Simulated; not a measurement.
# Te2W monolayer (2H) under biaxial strain in the plane of the sheet, part 2 of 3

Aim: how do the optical modes of Te2W monolayer (2H) shift and split under this strain?

DFT PBEsol, scalar-relativistic, plane waves, PAW; PAW set soft_1.

So far: The starting structure; Bringing the structure to rest.

## Step 3: Tight relaxation

Phonons need small forces and stress, so the relaxation is finished with tight tolerances on 9×9×1 k points.

Input file input.yaml:

```yaml
crystal:
  lattice:
    - [3.4953824716, 0.0, 0.0]
    - [-1.7476912358, 3.0270900164, 0.0]
    - [0.0, 0.0, 31.0]
  atoms:
    - { symbol: W, position: [0.3333333333, 0.6666666667, 0.3225806452] }
    - { symbol: Te, position: [0.6666666667, 0.3333333333, 0.3809922086] }
    - { symbol: Te, position: [0.6666666667, 0.3333333333, 0.2641690817] }
  periodic: [true, true, false]
kpoints:
  mp_grid: { grid: [9, 9, 1] }
hamiltonian:
  xc: pbesol
  pseudopotentials: { kind: paw, paw: { folder: soft_1 }, xc_functional: pbe }
scf:
  occupations: { method: fixed }
output:
  forces: true
  stress: true
  eigenvalues: true
  write_density: true
  write_potential: true
  elf: true
  volumetric_format: npy
relax:
  adjacent_minimum: "off"
  f_tol: 0.001
  max_steps: 60
  cell: { stress_2d_tol: 0.002 }
```

The run is started by

```console
dft run input.yaml --threads 4 --pin off --max-ram 16384MiB --backend cpu --events-out ev --progress --plain --runs-dir out
```

Numbers of over 12 decimals in the logs are rounded to 6 here.

The program printed:

```text
[...]
Crystal: 3 atoms, lattice volume = 328.006 Å³
Basis set: ecut = 420 eV, 6373 PW (Γ), exchange–correlation on 48×48×432 points (8 copies of the dense FFT grid, shifted against one another)
Bands: 28, of which v1, the nominal top of the filled ones, is band 23 counted from 1 (22 counted from 0)
Symmetry: 12 space group operations
[...]
k-points: 12 of 81 (time reversal used)
[...]
° read free of the cell's end (the report's vacuum.weakly_bound_levels)
--- Relaxed structure (3 steps of the walk, 3 accepted, 1 SCFs on fresh bases) ---
[...]
cell:  # Å, volume = 327.9833 Å³
    - [3.495262, 0, 0]
    - [-1.747631, 3.026985, 0]
    - [0, 0, 31.0]
  atoms:
    - { symbol: W, position: [0.333333, 0.666667, 0.322581] }
    - { symbol: Te, position: [0.666667, 0.333333, 0.380994] }
    - { symbol: Te, position: [0.666667, 0.333333, 0.264167] }
[key lines of the parts left out:]
SCF converged after 10 iterations
Free energy (F): -24060.970579 eV
Fermi energy:    -4.746128 eV
P = ½ c Tr σ = 0.0000 N/m
```

It took 15 s on 4 threads of Arm Neoverse V2, shared host; peak memory 0.62 GiB.

Little changed from the start: no atom moved by 0.005 Å and no cell edge by 0.1 %.

Valence density in the ac plane at fractional y = 0.333, with atoms of Te within 0.2 Å of it. It is the smooth field of the valence electrons, not physical close to the nuclei.

Values in e/Å³, 24 rows by 14 columns, each cell a mean:
```
 0  0  0  0  0  0  0  0  0  0  0  0  0  0
 0  0  0  0  0  0  0  0  0  0  0  0  0  0
 0  0  0  0  0  0  0  0  0  0  0  0  0  0
 0  0  0  0  0  0  0  0  0  0  0  0  0  0
 0  0  0  0  0  0  0  0  0  0  0  0  0  0
 0  0  0  0  0  0  0  0  0  0  0  0  0  0
 0  0  0  0  0  0  0  0  0  0  0  0  0  0
 0  0  0  0  0  0  0  0  0  0  0  0  0  0
 0  0  0  0  0  0  0  0  0  0  0  0  0  0
 0  0  0  0  0  0  0  0  0  0  0  0  0  0
 0  0  0  0  0  0  0  0  0  0  0  0  0  0
 0  0  0  0  0  0  0  0  0  0  0  0  0  0
 0  0  0  0  0  0  0  0  0  0  0  0  0  0
 0  0  0  0  0  0  0  0  0  0  0  0  0  0
 0  0  0  0  0  0  1  3  7  9  8  4  2  1
 0  0  0  0  0  0  0  1  2  2  2  1  1  0
 0  0  0  0  0  0  0  0  0  0  0  0  0  0
 0  0  0  0  0  0  1  3  8 11 10  5  2  1
 0  0  0  0  0  0  0  0  1  1  1  0  0  0
 0  0  0  0  0  0  0  0  0  0  0  0  0  0
 0  0  0  0  0  0  0  0  0  0  0  0  0  0
 0  0  0  0  0  0  0  0  0  0  0  0  0  0
 0  0  0  0  0  0  0  0  0  0  0  0  0  0
 0  0  0  0  0  0  0  0  0  0  0  0  0  0
```
Columns run along a (3.5 Å), rows up along c (31.0 Å). Atoms in or near the plane, at fractional coordinates: Te at (0.67, 0.38), Te at (0.67, 0.26).

ELF in the ac plane at fractional y = 0.333, with atoms of Te within 0.2 Å of it. It is the smooth field of the valence electrons, not physical close to the nuclei.

Ten even steps from '0' (0.00) to '9' (0.77), each cell a mean:
```
00000000000000
00000000000000
00000000000000
00000000000000
00000000000000
00000000000000
00000000000000
00000000000000
00000000000000
00000000000000
00000000000000
00000000000000
00000001222110
31002579999986
74236764322357
53234565433456
32223444434444
75336753111246
52014799988998
00000124555432
00000000000000
00000000000000
00000000000000
00000000000000
```
Columns run along a (3.5 Å), rows up along c (31.0 Å). Atoms in or near the plane, at fractional coordinates: Te at (0.67, 0.38), Te at (0.67, 0.26).

Electrostatic potential energy in the ac plane at fractional y = 0.333, with atoms of Te within 0.2 Å of it. With pseudopotentials it is smooth inside the atoms' cores, unlike the true potential.

Values in eV, 24 rows by 14 columns, each cell a mean:
```
  0   0   0   0   0   0   0   0   0   0   0   0   0   0
  0   0   0   0   0   0   0   0   0   0   0   0   0   0
  0   0   0   0   0   0   0   0   0   0   0   0   0   0
  0   0   0   0   0   0   0   0   0   0   0   0   0   0
  0   0   0   0   0   0   0   0   0   0   0   0   0   0
  0   0   0   0   0   0   0   0   0   0   0   0   0   0
  0   0   0   0   0   0   0   0   0   0   0   0   0   0
  0   0   0   0   0   0   0   0   0   0   0   0   0   0
  0   0   0   0   0   0   0   0   0   0   0   0   0   0
  0   0   0   0   0   0   0   0   0   0   0   0   0   0
  0   0   0   0   0   0   0   0   0   0   0   0   0   0
  0   0   0   0   0   0   0   0   0   0   0   0   0   0
  0   0   0   0   0   0   0   0   0   0   0   0   0   0
 -1  -1  -1  -1  -1  -1  -2  -3  -3  -4  -4  -3  -2  -1
 -7  -4  -2  -3  -6 -13 -23 -26 -16 -12 -13 -22 -26 -19
 -8  -7  -8  -8  -7  -9 -13 -18 -18 -17 -17 -18 -16 -11
 -9 -11 -13 -12 -10  -8  -7  -8 -10 -11 -10  -9  -7  -7
 -8  -4  -3  -4  -6 -14 -27 -28 -15  -9 -11 -23 -30 -21
 -2  -1  -1  -1  -2  -3  -6 -11 -13 -14 -14 -12  -9  -5
  0   0   0   0   0   0   0   0   0   0   0   0   0   0
  0   0   0   0   0   0   0   0   0   0   0   0   0   0
  0   0   0   0   0   0   0   0   0   0   0   0   0   0
  0   0   0   0   0   0   0   0   0   0   0   0   0   0
  0   0   0   0   0   0   0   0   0   0   0   0   0   0
```
Columns run along a (3.5 Å; values clipped at the 3rd and 97th percentile), rows up along c (31.0 Å). Atoms in or near the plane, at fractional coordinates: Te at (0.67, 0.38), Te at (0.67, 0.26).

The largest force component left is 0.0091 meV/Å, within the tolerances set.

## Step 4: Modes at rest

Phonons follow from the second derivative of the energy, found here by linear response.

The modes at rest are the reference of the series.

input.yaml, the sections that differ from step 3:

```yaml
crystal:
  lattice:
    - [3.4952615932, 0.0, 0.0]
    - [-1.7476307966, 3.0269853326, 0.0]
    - [0.0, 0.0, 31.0]
  atoms:
    - { symbol: W, position: [0.3333333333, 0.6666666667, 0.3225806452] }
    - { symbol: Te, position: [0.6666666667, 0.3333333333, 0.3809943546] }
    - { symbol: Te, position: [0.6666666667, 0.3333333333, 0.2641669358] }
  periodic: [true, true, false]
output:
  eigenvalues: true
phonons:
  method: dfpt
# kpoints, hamiltonian, scf: as in step 3
# relax: removed
```

The program printed:

```text
Warning: crystal.symmetry: narrowed to the stabiliser of the run's FFT grids — unitary ops 12 → 6. A phonons.method: dfpt run fills in the rows of the dynamical matrix that it does not solve by its symmetry operations, which is exact only for operations that map its FFT grids onto themselves: filled in by any other, the frequencies could depend on the order in which like atoms are typed, or, by more than the grids' own error, on where the crystal sits among the grids' points. Excluded: 6 operations. The run can therefore solve more perturbations, solve them on more k-points, or both, and cost more. [rest of the remark cut]
[...]
Crystal: 3 atoms, lattice volume = 327.983 Å³
Basis set: ecut = 420 eV, 6373 PW (Γ), exchange–correlation on 48×48×432 points (8 copies of the dense FFT grid, shifted against one another)
Bands: 28, of which v1, the nominal top of the filled ones, is band 23 counted from 1 (22 counted from 0)
Symmetry: 12 space group operations
k-points: 25 of 81 (irreducible under 2 space group operations, time reversal used)
[...]
SCF iter   1: F=—  HF=-24061.469732 eV  |F-HF|=—  |Δ(HF+E_count)|=         —  Δρ=1.45e-2  dr2=2.77e0  ethr=3.10e-3  ⟨swp⟩=7.2  Hψ=3618  notcnv=0  defer=69
[...]
SCF iter  12: F=-24060.970579 eV  HF=-24060.970579 eV  |F-HF|=5.46e-11  |Δ(HF+E_count)|=  1.24e-10  Δρ=4.93e-8  dr2=1.01e-11  ethr=1.00e-12  ⟨swp⟩=28.1  Hψ=7905  notcnv=0
SCF 1 converged in 12 iterations: F = -24060.970579 eV  dr2 = 1.01e-11
[...]
DFPT response loops at Γ: preconditioner auto → none (the input reference at scf.mixing.eps_inf says where Resta's filter doesn't serve); β = 0.50; Broyden in place of MSR1
SCF converged after 12 iterations
Free energy (F): -24060.970579 eV
[...]
Internal energy: -24060.970579 eV  (E = F + TS)
E sigma→0 (E₀):  -24060.970579 eV
Fermi energy:    -4.746129 eV
[...]
--- Band table (eV; the first three rows and the last of 25) ---
  k-point 0: bands = [... 19 lower, -6.5362, -5.5870, -5.5870, -5.3713, -1.4818 (-1.4818°), -1.4818 (-1.4818°), -1.1913, -1.1913, ... 1 higher]
  k-point 1: bands = [... 19 lower, -6.3796, -5.8465, -5.6206, -5.3823, -2.1388, -2.0548, -1.5550 (-1.5550°), -1.2827, ... 1 higher]
  k-point 2: bands = [... 19 lower, -6.3901, -6.0461, -5.9659, -5.6049, -3.0571, -2.3164, -2.2323, -0.9367, ... 1 higher]
  k-point 24: bands = [... 19 lower, -7.8395, -7.3161, -6.1752, -5.2101, -3.3038, -2.6536, -2.4127, -0.7678, ... 1 higher]
  ° read free of the cell's end (the report's vacuum.weakly_bound_levels)
--- Phonons (Γ-DFPT): 6 representative perturbations + reference, on 25 of 81 k-points (Σ response iterations 24) ---
  ASR residual: 1.686e-4 → 0.000e0 eV/Å²; symmetrization residual: 3.607e-5 eV/Å²
  The last average, over the group as it would stand without the narrowing to the FFT grids, took up to 1.425e-5 eV/Å² of the zone centre's force constants
  ASR residual per site (eV/Å²): 1.69e-4 3.07e-5 9.59e-6
  Γ frequencies (cm⁻¹): 0.00 0.00 0.00 122.05 122.05 178.86 198.26 198.26 247.33
  non-analytic LO–TO correction: not included (Born effective charges unavailable; polar crystals: no LO–TO splitting at Γ)
```

Elapsed: 44 s, on 4 threads; peak memory 1.2 GiB; 2.8 min of CPU time.

In the SCF lines HF is the Harris–Foulkes energy and dr2 the Hartree energy of the density residual, in eV; the loop may stop once dr2 is under the threshold and the program's other checks hold. Hψ counts applications of the Hamiltonian.

Numbers from this step:

| Quantity | Value |
| --- | --- |
| sum-rule residual before enforcement | 1.69e-4 eV/Å² |
| point group | -6m2 |
| highest optical mode at the zone centre (no LO-TO term) | 247.3 cm⁻¹ |
| lowest optical zone-centre mode | 122.0 cm⁻¹ |

Without the LO-TO term. Patterns of degenerate modes are one choice out of their space. Modes at Γ, with each element's share of the kinetic energy:

```csv
mode,frequency (cm⁻¹),symmetry,W %,Te %
1,0.0,acoustic,42,58
2,0.0,acoustic,42,58
3,0.0,acoustic,42,58
4,122.0,E'',0,100
5,122.0,E'',0,100
6,178.9,A1',0,100
7,198.3,E',58,42
8,198.3,E',58,42
9,247.3,A2'',58,42
```

Displacements in mode 4 (122.0 cm⁻¹), the largest set to 1:
```
W1   0.00  0.00  0.00
Te2  0.31  1.00  0.00
Te3 -0.31 -1.00  0.00
```

Displacements in mode 9 (247.3 cm⁻¹), the largest set to 1:
```
W1   0.00  0.00  1.00
Te2  0.00  0.00 -0.72
Te3  0.00  0.00 -0.72
```

Before it was imposed, the acoustic sum rule was missed by 1.7e-4 eV/Å². Small misses are needed for a sound result but don't prove that mesh and cutoff are converged. The lowest optical mode is real, 122 cm⁻¹.

## Step 5: A member of the series: biaxial strain of +5 % in the plane of the sheet

The cell takes a biaxial strain of +5 % in the plane of the sheet. The cell is held, and the atoms relax in it.

input.yaml, the sections that differ from step 4:

```yaml
crystal:
  lattice:
    - [3.6700246727, 0.0, 0.0]
    - [-1.8350123364, 3.1783345991, 0.0]
    - [0.0, 0.0, 31.0]
  atoms:
    - { symbol: W, position: [0.3333333333, 0.6666666667, 0.3225806452] }
    - { symbol: Te, position: [0.6666666667, 0.3333333333, 0.3792427984] }
    - { symbol: Te, position: [0.6666666667, 0.3333333333, 0.265918492] }
  periodic: [true, true, false]
scf:
  occupations: { method: gaussian, width: 0.02 }
output:
  forces: true
  stress: true
  eigenvalues: true
relax:
  adjacent_minimum: "off"
  f_tol: 0.001
  max_steps: 60
# kpoints, hamiltonian: as in step 4
# phonons: removed
```

The program printed:

```text
[...]
--- Relaxed structure (5 steps of the walk, 4 accepted, 0 SCFs on fresh bases) ---
  F+E_penalty+E_count = -24060.80160236 eV   max|allowed force component| = 1.187e-4 eV/Å
  cell:  # Å, volume = 361.6016 Å³
    - [3.670025, 2.8867510405794724e-11, 0.0]
    - [-1.835012, 3.178335, 0.0]
    - [0.0, 0.0, 31.0]
  atoms:
    - { symbol: W, position: [0.333333, 0.666667, 0.3225806452] }
    - { symbol: Te, position: [0.666667, 0.333333, 0.378839] }
    - { symbol: Te, position: [0.666667, 0.333333, 0.266322] }
[key lines of the parts left out:]
SCF converged after 3 iterations
Free energy (F): -24060.801602 eV
Fermi energy:    -4.594287 eV
P = ½ c Tr σ = -4.6624 N/m
```

Wall time 18 s (4 threads); peak memory 0.66 GiB; 66 s of CPU time.

Relaxation path:

```csv
step,energy less that of the first step (eV),largest force component (eV/Å)
1,0.0000,0.1830
2,0.0206,0.6046
3,-0.0023,0.0122
4,-0.0023,0.0001
5,-0.0023,0.0001
```

Relaxation step 2 was tried and not accepted.

Forces are held to the 12 operations that the run works with; a distortion that breaks them can't arise in this run.

The atoms that moved most (Å):

```csv
atom,dx,dy,dz,length
Te2,0.000,0.000,-0.013,0.013
Te3,0.000,0.000,0.013,0.013
```

The relaxed structure:

```xyz
3
Lattice="3.6700 0.0000 0.0000 -1.8350 3.1783 0.0000 0.0000 0.0000 31.0000" Properties=species:S:1:pos:R:3
W     0.0000    2.1189   10.0000
Te    1.8350    1.0594   11.7440
Te    1.8350    1.0594    8.2560
```

Numbers from this step:

```
gap on the k-mesh : 0.7410 eV
area per atom     : 3.888 Å²
```

The largest force component left is 0.12 meV/Å.

## Step 6: Zone-centre modes of the member: biaxial strain of +5 % in the plane of the sheet

The zone-centre modes follow for biaxial strain of +5 % in the plane of the sheet.

input.yaml, the sections that differ from step 5:

```yaml
crystal:
  lattice:
    - [3.6700246727, 0.0, 0.0]
    - [-1.8350123364, 3.1783345991, 0.0]
    - [0.0, 0.0, 31.0]
  atoms:
    - { symbol: W, position: [0.3333333333, 0.6666666667, 0.3225806452] }
    - { symbol: Te, position: [0.6666666667, 0.3333333333, 0.3788389638] }
    - { symbol: Te, position: [0.6666666667, 0.3333333333, 0.2663223266] }
  periodic: [true, true, false]
scf:
  occupations: { method: fixed }
output:
  eigenvalues: true
phonons:
  method: dfpt
# kpoints, hamiltonian: as in step 5
# relax: removed
```

The program printed:

```text
[...]
Crystal: 3 atoms, lattice volume = 361.602 Å³
Basis set: ecut = 420 eV, 7039 PW (Γ), exchange–correlation on 50×50×432 points (8 copies of the dense FFT grid, shifted against one another)
Bands: 28, of which v1, the nominal top of the filled ones, is band 23 counted from 1 (22 counted from 0)
Symmetry: 12 space group operations
k-points: 25 of 81 (irreducible under 2 space group operations, time reversal used)
[...]
SCF iter   1: F=—  HF=-24061.147441 eV  |F-HF|=—  |Δ(HF+E_count)|=         —  Δρ=1.33e-2  dr2=1.63e0  ethr=3.10e-3  ⟨swp⟩=7.5  Hψ=3645  notcnv=0  defer=71
[...]
SCF iter  12: F=-24060.801602 eV  HF=-24060.801602 eV  |F-HF|=9.09e-11  |Δ(HF+E_count)|=  4.73e-11  Δρ=2.79e-8  dr2=2.10e-12  ethr=1.00e-12  ⟨swp⟩=26.9  Hψ=7233  notcnv=0
SCF 1 converged in 12 iterations: F = -24060.801602 eV  dr2 = 2.10e-12
[...]
SCF converged after 12 iterations
Free energy (F): -24060.801602 eV
[...]
Internal energy: -24060.801602 eV  (E = F + TS)
E sigma→0 (E₀):  -24060.801602 eV
Fermi energy:    -4.964826 eV
[...]
--- Band table (eV; the first three rows and the last of 25) ---
  k-point 0: bands = [... 19 lower, -6.3758, -6.0538, -6.0538, -5.0634, -2.1168, -2.1168, -1.7881, -1.7881, ... 1 higher]
  k-point 1: bands = [... 19 lower, -6.8639, -6.2790, -5.7963, -5.1483, -2.5558, -2.4773, -2.0946, -1.8986, ... 1 higher]
  k-point 2: bands = [... 19 lower, -6.7526, -6.5470, -5.9250, -5.5129, -3.1110, -2.6999, -2.6705, -1.4773, ... 1 higher]
  k-point 24: bands = [... 19 lower, -7.7295, -7.3849, -6.0741, -5.4752, -3.4377, -3.2848, -2.5534, -1.0724, ... 1 higher]
[...]
ASR residual: 1.340e-4 → 0.000e0 eV/Å²; symmetrization residual: 7.782e-5 eV/Å²
[...]
ASR residual per site (eV/Å²): 1.34e-4 2.24e-5 3.33e-5
  Γ frequencies (cm⁻¹): 0.00 0.00 0.00 118.45 118.45 177.93 190.41 190.41 236.38
[...]
```

The job ended after 55 s (4 threads; peak memory 1.3 GiB; 3.4 min of CPU time).

Numbers from this step:

```yaml
sum_rule_residual_before_enforcement: 1.34e-4 eV/Å²
highest_optical_mode_at_the_zone_centre_no_lo_to_term: 236.4 cm⁻¹
lowest_optical_zone_centre_mode: 118.5 cm⁻¹
```

Without the LO-TO term. Patterns of degenerate modes are one choice out of their space. Modes at Γ, with each element's share of the kinetic energy:

```csv
mode,frequency (cm⁻¹),symmetry,W %,Te %
1,0.0,acoustic,42,58
2,0.0,acoustic,42,58
3,0.0,acoustic,42,58
4,118.5,E'',0,100
5,118.5,E'',0,100
6,177.9,A1',0,100
7,190.4,E',58,42
8,190.4,E',58,42
9,236.4,A2'',58,42
```

The lowest optical mode is real, 118 cm⁻¹, and the highest lies at 236.4 cm⁻¹.

Between step 4 and this run (strain 5 %) the value for the highest optical mode at the zone centre (no LO-TO term) moves from 247 cm⁻¹ to 236 cm⁻¹ (-4 %).

(Continued in part 3 of 3.)

[Logs are printed without paths, hosts, clocks, repeated set-up lines and the standing remarks that a program may print on its own settings, such as how far it seeks lower states.]

[Hosts, paths, dates, database ids (printed as entryN), source tags and the programs' standing remarks are cut or masked in the printed files.]
